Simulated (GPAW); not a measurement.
## STM contrast on 1T-GeS2 monolayer

What would a tunnelling microscope show on 1T-GeS2 monolayer?

Calculated with GPAW 26.7.0; GPAW, PAW setups; layer in a repeated cell with vacuum, relaxation of atoms and in-plane cell, in the first sound run; inputs show where later runs differ.

## (1) The structure

The cell holds 3 atoms: 2 S and 1 Ge. Cell: a = 3.450 Å, b = 3.450 Å, c = 19.789 Å, α = 90.0°, β = 90.0°, γ = 120.0°. Vacuum lies along c.

Structure file:

```cif
data_structure
_symmetry_space_group_name_H-M 'P 1'
_symmetry_Int_Tables_number 1
_cell_length_a 3.4500
_cell_length_b 3.4500
_cell_length_c 19.7889
_cell_angle_alpha 90.000
_cell_angle_beta 90.000
_cell_angle_gamma 120.000
_cell_volume 203.98
loop_
_atom_site_label
_atom_site_type_symbol
_atom_site_fract_x
_atom_site_fract_y
_atom_site_fract_z
_atom_site_occupancy
S1 S 0.66667 0.33333 0.45480 1
Ge2 Ge 0.00000 0.00000 0.50000 1
S3 S 0.33333 0.66667 0.54520 1
```

## (2) Relaxing the atoms

The atoms are relaxed first, since the surface dipole, and with it the work function, follows the positions of the outer layers.

Contents of run.py:

```python
import json
import numpy as np
from ase import Atoms
from ase.filters import FrechetCellFilter
from ase.optimize import BFGS
from gpaw import GPAW, PW

slab = Atoms(
    ['S', 'Ge', 'S'],
    positions=[
        [1.72500, 0.99593, 9.00000],
        [0.00000, 0.00000, 9.89443],
        [-0.00000, 1.99186, 10.78885]],
    cell=[[3.45, 0.0, 0.0], [-1.725, 2.98779, 0.0], [0.0, 0.0, 19.7889]],
    pbc=[True, True, True])

slab.calc = GPAW(mode=PW(600), xc='PBE', kpts={'size': (9, 9, 1), 'gamma': True},
                 occupations={'name': 'fermi-dirac', 'width': 0.05}, nbands='200%',
                 convergence={'density': 1e-05}, maxiter=200,
                 symmetry={'tolerance': 1e-3}, txt='slab.txt')
result = {}
# The in-plane cell is free; stress needs a cell that repeats along all three vectors
path = []
opt = BFGS(FrechetCellFilter(slab, mask=[1, 1, 0, 0, 0, 1]), maxstep=0.2)
opt.attach(lambda: path.append((slab.get_potential_energy(), slab.positions.tolist(), slab.get_forces().tolist())))
result['relaxed'] = bool(opt.run(fmax=0.02, steps=45))
result['path'] = path
result['cell'] = slab.cell.tolist()
print('in-plane lattice', slab.cell.cellpar().round(4)[[0, 1, 5]])
energy = slab.get_potential_energy()
fermi = slab.calc.get_fermi_level()
v = slab.calc.get_electrostatic_potential().mean((0, 1)) - fermi
n = slab.calc.get_pseudo_density().mean((0, 1))
L = slab.cell[2, 2]
z = np.arange(len(v)) * L / len(v)
low, high = slab.positions[:, 2].min(), slab.positions[:, 2].max()
below, above = np.interp([low - 6.8, high + 6.8], z, v)
slopes = [np.interp(x, z, np.gradient(v, z)) for x in (low - 6.8, high + 6.8)]
eps = np.array([[slab.calc.get_eigenvalues(k, s) for k in range(len(slab.calc.get_ibz_k_points()))]
                for s in range(slab.calc.get_number_of_spins())]) - fermi
top, bottom = eps[eps < 0].max(), eps[eps > 0].min()
dipole = slab.get_dipole_moment()[2]
print(f'energy {energy:.4f} eV, Fermi level {fermi:.4f} eV, dipole {dipole:.5f} e A')
print(f'potential 6.8 A off the faces, from the Fermi level: lower {below:.4f} eV, upper {above:.4f} eV')
print(f'slope of the potential there: lower {slopes[0]:.5f}, upper {slopes[1]:.5f} eV/A')
print(f'nearest levels on the mesh: {top:.4f} and {bottom:.4f} eV')
print('magnetic moment', round(slab.get_magnetic_moment(), 3))
result.update(energy=energy, fermi=fermi, dipole=dipole, below=below, above=above, slopes=slopes, edges=[top, bottom],
              z=z.tolist(), v=v.tolist(), n=n.tolist(), positions=slab.positions.tolist(),
              forces=slab.get_forces(apply_constraint=False).tolist(), moments=slab.get_magnetic_moments().tolist())
json.dump(result, open('result.json', 'w'))
```

The run is started by

```console
> OMP_NUM_THREADS=1 OPENBLAS_NUM_THREADS=1 python run.py
```

What it wrote:

```text
Step          Energy          fmax
BFGS:    0       -9.974455        6.486766
BFGS:    1      -11.597424        4.272623
BFGS:    2      -12.739254        1.842253
BFGS:    3      -12.941526        0.943115
BFGS:    4      -13.023267        1.144098
BFGS:    5      -13.104204        1.232520
BFGS:    6      -13.206144        1.011084
BFGS:    7      -13.296080        0.575805
BFGS:    8      -13.339730        0.080093
BFGS:    9      -13.340699        0.002234
in-plane lattice [  3.4424   3.4424 120.    ]
energy -13.3407 eV, Fermi level -2.7103 eV, dipole 0.00017 e A
potential 6.8 A off the faces, from the Fermi level: lower 6.0551 eV, upper 6.0564 eV
slope of the potential there: lower -0.00049, upper -0.00032 eV/A
nearest levels on the mesh: -0.4144 and 0.4008 eV
magnetic moment 0.0
```

It took 1.9 min on 1 thread of AMD EPYC 9R14 (Zen 4), shared host; peak memory 0.3 GiB.

This step gave:

* dipole along the normal: 1.67e-4 e·Å
* levels nearest the Fermi level on the mesh: -0.4144, 0.4008 eV from the Fermi level

The electrostatic potential energy of an electron (without an applied field's), less the Fermi level, planar mean by z:

```csv
z (Å),"electrostatic potential energy of an electron (without an applied field's), less the Fermi level, planar mean (eV)"
0.0,6.06
0.5,6.06
1.0,6.06
1.5,6.06
2.0,6.05
2.5,6.05
3.0,6.05
3.5,6.05
4.0,6.05
4.5,6.05
5.0,6.05
5.5,6.05
6.0,6.03
6.5,5.96
7.0,5.64
7.5,4.07
8.0,-2.78
8.5,-15.3
9.0,-6.26
9.5,-8.96
10.0,-14.5
10.5,-5.73
11.0,-10.5
11.5,-11.4
12.0,1.26
12.5,5.03
13.0,5.84
13.5,6.01
14.0,6.05
14.5,6.06
15.0,6.06
15.5,6.06
16.0,6.06
16.5,6.06
17.0,6.06
17.5,6.06
18.0,6.06
18.5,6.06
19.0,6.06
19.5,6.06
```

Pseudo valence density, planar mean against z:

```
z (Å)  pseudo valence density, planar mean (e/Å³)
 0.00                                     -7.2e-7
 0.53                                      7.2e-7
 1.06                                     -7.2e-7
 1.59                                      7.2e-7
 2.12                                     -7.0e-7
 2.65                                      7.4e-7
 3.18                                     -5.1e-7
 3.71                                      1.5e-6
 4.24                                      3.7e-6
 4.77                                      2.2e-5
 5.30                                      1.1e-4
 5.83                                      5.8e-4
 6.36                                     0.00299
 6.89                                      0.0159
 7.42                                      0.0822
 7.95                                       0.291
 8.48                                       0.339
 9.01                                       0.437
 9.54                                       0.306
10.07                                       0.138
10.60                                       0.415
11.13                                       0.396
11.66                                       0.351
12.19                                       0.135
12.72                                      0.0277
13.25                                     0.00520
13.78                                      9.9e-4
14.31                                      1.9e-4
14.84                                      3.7e-5
15.37                                      8.0e-6
15.90                                      8.2e-7
16.43                                      9.8e-7
16.96                                     -6.3e-7
17.49                                      7.2e-7
18.02                                     -7.1e-7
18.55                                      7.2e-7
19.08                                     -7.2e-7
19.61                                      7.3e-7
```

The relaxation lowered the energy of the cell by 3.37 eV (energies extrapolated to zero smearing; the optimiser's log prints free energies). The largest force left on a free atom is 0.0014 eV/Å.

## (3) Plane waves, PBE

The work function is the vacuum plateau of the electrostatic potential less the Fermi level; a dipole layer lets the two faces have plateaus of their own.

This step: GPAW, PAW setups; slab in vacuum (GPAW 26.7.0).

The cell differs from the one that the last finished run ended in (c 19.789 → 20.794 Å).

Contents of run.py:

```python
import json
import numpy as np
from ase import Atoms
from ase.dft.stm import STM
from gpaw import GPAW, PW

slab = Atoms(
    ['S', 'Ge', 'S'],
    positions=[
        [1.72118, 0.99373, 9.00000],
        [0.00000, 0.00000, 10.39709],
        [-0.00000, 1.98745, 11.79418]],
    cell=[[3.44236, -0.0, 0.0], [-1.72118, 2.98118, 0.0], [0.0, 0.0, 20.7942]],
    pbc=[True, True, False])

slab.calc = GPAW(mode=PW(400), xc='PBE', kpts={'size': (9, 9, 1), 'gamma': True},
                 occupations={'name': 'fermi-dirac', 'width': 0.05}, nbands='200%',
                 convergence={'density': 1e-05}, maxiter=200,
                 poissonsolver={'dipolelayer': 'xy'},
                 symmetry={'tolerance': 1e-3}, txt='slab.txt')
result = {}
energy = slab.get_potential_energy()
fermi = slab.calc.get_fermi_level()
v = slab.calc.get_electrostatic_potential().mean((0, 1)) - fermi
n = slab.calc.get_pseudo_density().mean((0, 1))
L = slab.cell[2, 2]
z = np.arange(len(v)) * L / len(v)
low, high = slab.positions[:, 2].min(), slab.positions[:, 2].max()
below, above = np.interp([low - 6.8, high + 6.8], z, v)
slopes = [np.interp(x, z, np.gradient(v, z)) for x in (low - 6.8, high + 6.8)]
eps = np.array([[slab.calc.get_eigenvalues(k, s) for k in range(len(slab.calc.get_ibz_k_points()))]
                for s in range(slab.calc.get_number_of_spins())]) - fermi
top, bottom = eps[eps < 0].max(), eps[eps > 0].min()
dipole = slab.get_dipole_moment()[2]
print(f'energy {energy:.4f} eV, Fermi level {fermi:.4f} eV, dipole {dipole:.5f} e A')
print(f'potential 6.8 A off the faces, from the Fermi level: lower {below:.4f} eV, upper {above:.4f} eV')
print(f'slope of the potential there: lower {slopes[0]:.5f}, upper {slopes[1]:.5f} eV/A')
print(f'nearest levels on the mesh: {top:.4f} and {bottom:.4f} eV')
print('magnetic moment', round(slab.get_magnetic_moment(), 3))
result.update(energy=energy, fermi=fermi, dipole=dipole, below=below, above=above, slopes=slopes, edges=[top, bottom],
              z=z.tolist(), v=v.tolist(), n=n.tolist(), positions=slab.positions.tolist(),
              forces=slab.get_forces(apply_constraint=False).tolist(), moments=slab.get_magnetic_moments().tolist())

# Images need the states of the whole zone, up to time reversal
slab.calc = slab.calc.fixed_density(symmetry={'point_group': False}, txt='states.txt', nbands='260%',
                                    convergence={'bands': 'CBM+0.8'})
stm = STM(slab)
result['stm'] = []
for bias in [-0.5, 0.5]:
    height = high + 3.5
    current = stm.get_averaged_current(bias, height)
    x, y, h = stm.scan(bias, current)
    i, f = divmod(height / L * stm.ldos.shape[2], 1)
    I = abs((1 - f) * stm.ldos[:, :, int(i)] + f * stm.ldos[:, :, int(i) + 1])
    print(f'bias {bias} V: mean current at 3.5 A {current:.4e}, corrugation {np.ptp(h):.4f} A')
    result['stm'].append(dict(bias=bias, current=current, h=(h - high).tolist(), I=I.tolist()))
json.dump(result, open('result.json', 'w'))
```

What it wrote:

```text
energy -13.3153 eV, Fermi level -2.8728 eV, dipole 0.00046 e A
potential 6.8 A off the faces, from the Fermi level: lower 6.0552 eV, upper 6.0586 eV
slope of the potential there: lower -0.00010, upper 0.00010 eV/A
nearest levels on the mesh: -0.4150 and 0.4013 eV
magnetic moment 0.0
bias -0.5 V: mean current at 3.5 A 7.5084e-09, corrugation 15.3935 A
bias 0.5 V: mean current at 3.5 A 3.9186e-07, corrugation 0.4534 A
```

The job ended after 21 s (1 thread; peak memory 0.28 GiB).

This step gave:

```yaml
dipole_along_the_normal: 4.56e-4 e·Å
levels_nearest_the_fermi_level_on_the_mesh: -0.4150, 0.4013 eV from the Fermi level
upper_work_function: 6.059 eV
lower_work_function: 6.055 eV
corrugation_0p5: 0.4534 Å
upper_ionisation_energy: 6.474 eV
```

Table of electrostatic potential energy of an electron (without an applied field's), less the Fermi level, planar mean by z:

```
z (Å)  electrostatic potential energy of an electron (without an applied field's), less the Fermi level, planar mean (eV)
    0                                                                                                                6.06
    1                                                                                                                6.06
    2                                                                                                                6.06
    3                                                                                                                6.06
    4                                                                                                                6.05
    5                                                                                                                6.05
    6                                                                                                                6.05
    7                                                                                                                5.97
    8                                                                                                                4.09
    9                                                                                                               -15.3
   10                                                                                                               -8.91
   11                                                                                                               -5.82
   12                                                                                                               -11.4
   13                                                                                                                5.03
   14                                                                                                                6.01
   15                                                                                                                6.06
   16                                                                                                                6.06
   17                                                                                                                6.06
   18                                                                                                                6.06
   19                                                                                                                6.06
   20                                                                                                                6.06
```

The pseudo valence density, planar mean by z:

```
z (Å)  pseudo valence density, planar mean (e/Å³)
    5                                      8.4e-6
    6                                      2.1e-4
    7                                     0.00484
    8                                       0.104
    9                                       0.357
   10                                       0.326
   11                                       0.396
   12                                       0.347
   13                                      0.0559
   14                                     0.00254
   15                                      1.1e-4
   16                                      6.3e-6
```

Tip height over the top atom over a1 and a2. Sample bias 0.5 V, constant current at the mean current 3.5 Å over the top atom.

Values in Å, 16 rows by 16 columns:
```
3.33 3.35 3.36 3.38 3.42 3.45 3.47 3.48 3.48 3.47 3.45 3.42 3.38 3.36 3.35 3.33
3.36 3.36 3.36 3.37 3.38 3.38 3.39 3.40 3.39 3.38 3.38 3.37 3.36 3.36 3.36 3.36
3.40 3.38 3.37 3.36 3.34 3.33 3.33 3.33 3.33 3.34 3.36 3.37 3.38 3.40 3.41 3.41
3.45 3.42 3.38 3.34 3.31 3.28 3.27 3.28 3.31 3.34 3.38 3.42 3.45 3.47 3.48 3.47
3.49 3.45 3.38 3.33 3.28 3.25 3.25 3.28 3.33 3.38 3.45 3.49 3.52 3.53 3.53 3.52
3.52 3.47 3.39 3.33 3.27 3.25 3.27 3.33 3.39 3.47 3.52 3.55 3.57 3.58 3.57 3.55
3.54 3.48 3.40 3.33 3.28 3.28 3.33 3.40 3.48 3.54 3.58 3.61 3.62 3.62 3.61 3.58
3.54 3.48 3.39 3.33 3.31 3.33 3.39 3.48 3.54 3.58 3.64 3.66 3.66 3.66 3.64 3.58
3.54 3.47 3.38 3.34 3.34 3.38 3.47 3.54 3.58 3.65 3.68 3.69 3.69 3.68 3.65 3.58
3.52 3.45 3.38 3.36 3.38 3.45 3.52 3.58 3.64 3.68 3.70 3.70 3.70 3.68 3.64 3.58
3.49 3.42 3.37 3.37 3.42 3.49 3.55 3.61 3.66 3.69 3.70 3.70 3.69 3.66 3.61 3.55
3.45 3.38 3.36 3.38 3.45 3.52 3.57 3.62 3.66 3.69 3.70 3.69 3.66 3.62 3.57 3.52
3.40 3.36 3.36 3.40 3.47 3.53 3.58 3.62 3.66 3.68 3.68 3.66 3.62 3.58 3.53 3.47
3.36 3.35 3.36 3.41 3.48 3.53 3.57 3.61 3.64 3.65 3.64 3.61 3.57 3.53 3.48 3.41
3.33 3.33 3.36 3.41 3.47 3.52 3.55 3.58 3.58 3.58 3.58 3.55 3.52 3.47 3.41 3.36
3.32 3.33 3.36 3.40 3.45 3.49 3.52 3.54 3.54 3.54 3.52 3.49 3.45 3.40 3.36 3.33
```
Columns: a1 from 0 to 0.938; rows upwards: a2 from 0 to 0.938.

Local density of states summed over the bias window over a1 and a2. Sample bias 0.5 V, constant height 3.5 Å over the top atom.

Values in units of 1e-7 arbitrary, 16 rows by 16 columns:
```
2.4 2.5 2.7 2.9 3.1 3.3 3.5 3.6 3.6 3.5 3.3 3.1 2.9 2.7 2.5 2.4
2.7 2.7 2.7 2.8 2.8 2.9 2.9 2.9 2.9 2.9 2.8 2.8 2.7 2.7 2.7 2.7
3.0 2.9 2.8 2.7 2.5 2.4 2.3 2.3 2.4 2.5 2.7 2.8 2.9 3.0 3.0 3.0
3.4 3.1 2.8 2.5 2.2 1.9 1.9 1.9 2.2 2.5 2.8 3.1 3.4 3.6 3.6 3.6
3.8 3.3 2.9 2.4 1.9 1.8 1.8 1.9 2.4 2.9 3.3 3.8 4.2 4.4 4.4 4.2
4.2 3.5 2.9 2.3 1.9 1.8 1.9 2.3 2.9 3.5 4.2 4.7 5.1 5.2 5.1 4.7
4.4 3.6 2.9 2.3 1.9 1.9 2.3 2.9 3.6 4.4 5.1 5.7 5.9 5.9 5.7 5.1
4.5 3.6 2.9 2.4 2.2 2.4 2.9 3.6 4.5 5.3 6.0 6.5 6.6 6.5 6.0 5.3
4.4 3.5 2.9 2.5 2.5 2.9 3.5 4.4 5.3 6.1 6.7 7.1 7.1 6.7 6.1 5.3
4.2 3.3 2.8 2.7 2.8 3.3 4.2 5.1 6.0 6.7 7.2 7.4 7.2 6.7 6.0 5.1
3.8 3.1 2.8 2.8 3.1 3.8 4.7 5.7 6.5 7.1 7.4 7.4 7.1 6.5 5.7 4.7
3.4 2.9 2.7 2.9 3.4 4.2 5.1 5.9 6.6 7.1 7.2 7.1 6.6 5.9 5.1 4.2
3.0 2.7 2.7 3.0 3.6 4.4 5.2 5.9 6.5 6.7 6.7 6.5 5.9 5.2 4.4 3.6
2.7 2.5 2.7 3.0 3.6 4.4 5.1 5.7 6.0 6.1 6.0 5.7 5.1 4.4 3.6 3.0
2.4 2.4 2.7 3.0 3.6 4.2 4.7 5.1 5.3 5.3 5.1 4.7 4.2 3.6 3.0 2.7
2.2 2.4 2.7 3.0 3.4 3.8 4.2 4.4 4.5 4.4 4.2 3.8 3.4 3.0 2.7 2.4
```
Columns: a1 from 0 to 0.938; rows upwards: a2 from 0 to 0.938.

The layer is gapped, so the Fermi level lies somewhere inside the gap, set by smearing and numerics, and these work functions are no property of the material; the band edges below the vacuum level are. The potential is flat to 1.0e-4 eV/Å where it is read, so the vacuum is wide enough. At -0.5 V the search found no usable constant-current contour near the set height, so the printed corrugation is no image; it is left out.

## (4) Outcome

```yaml
work_function_both_faces_fermi_level_placed_in_the_gap_by_the_smearing: 6.06 eV
ionisation_energy_from_the_upper_face_highest_filled_level_on_the_mesh: 6.47 eV
electron_affinity_from_the_upper_face_lowest_empty_kohn_sham_level_on_the_mesh: 5.66 eV
dipole_along_the_normal: 4.6e-4 e Å, near the numerical noise
corrugation_at_0p5_v: 0.453 Å
```

At 0.5 V the tip height varies by 0.45 Å over the cell. Negative sample bias images filled states, positive bias empty ones. The levels nearest the Fermi level on the mesh lie 0.816 eV apart, so the slab is gapped there: the smearing puts the Fermi level inside the gap, and from either face the ionisation energy is the work function plus 0.41 eV. Both are Kohn-Sham levels on the mesh, and semilocal gaps are too small, so the affinity tends to come out too large and the ionisation energy too small. The images are of Tersoff-Hamann type: an s-wave tip, no tip-sample forces, heights closer than in a microscope. Biases count from a Fermi level whose place in the gap is arbitrary, so only their reach past the band edges has a meaning. The small printed dipole stands for a step of -8.0 meV from the lower to the upper face, and the probes find 3.4 meV; values this small are near the numerical noise of both. The layer's cell and atoms come from the relaxation; spin-orbit coupling and temperature are left out.

[Logs are printed without paths, hosts, clocks, repeated set-up lines and the standing remarks that a program may print on its own settings, such as how far it seeks lower states.]

[Hosts, paths, dates, database ids (printed as entryN), source tags and the programs' standing remarks are cut or masked in the printed files.]
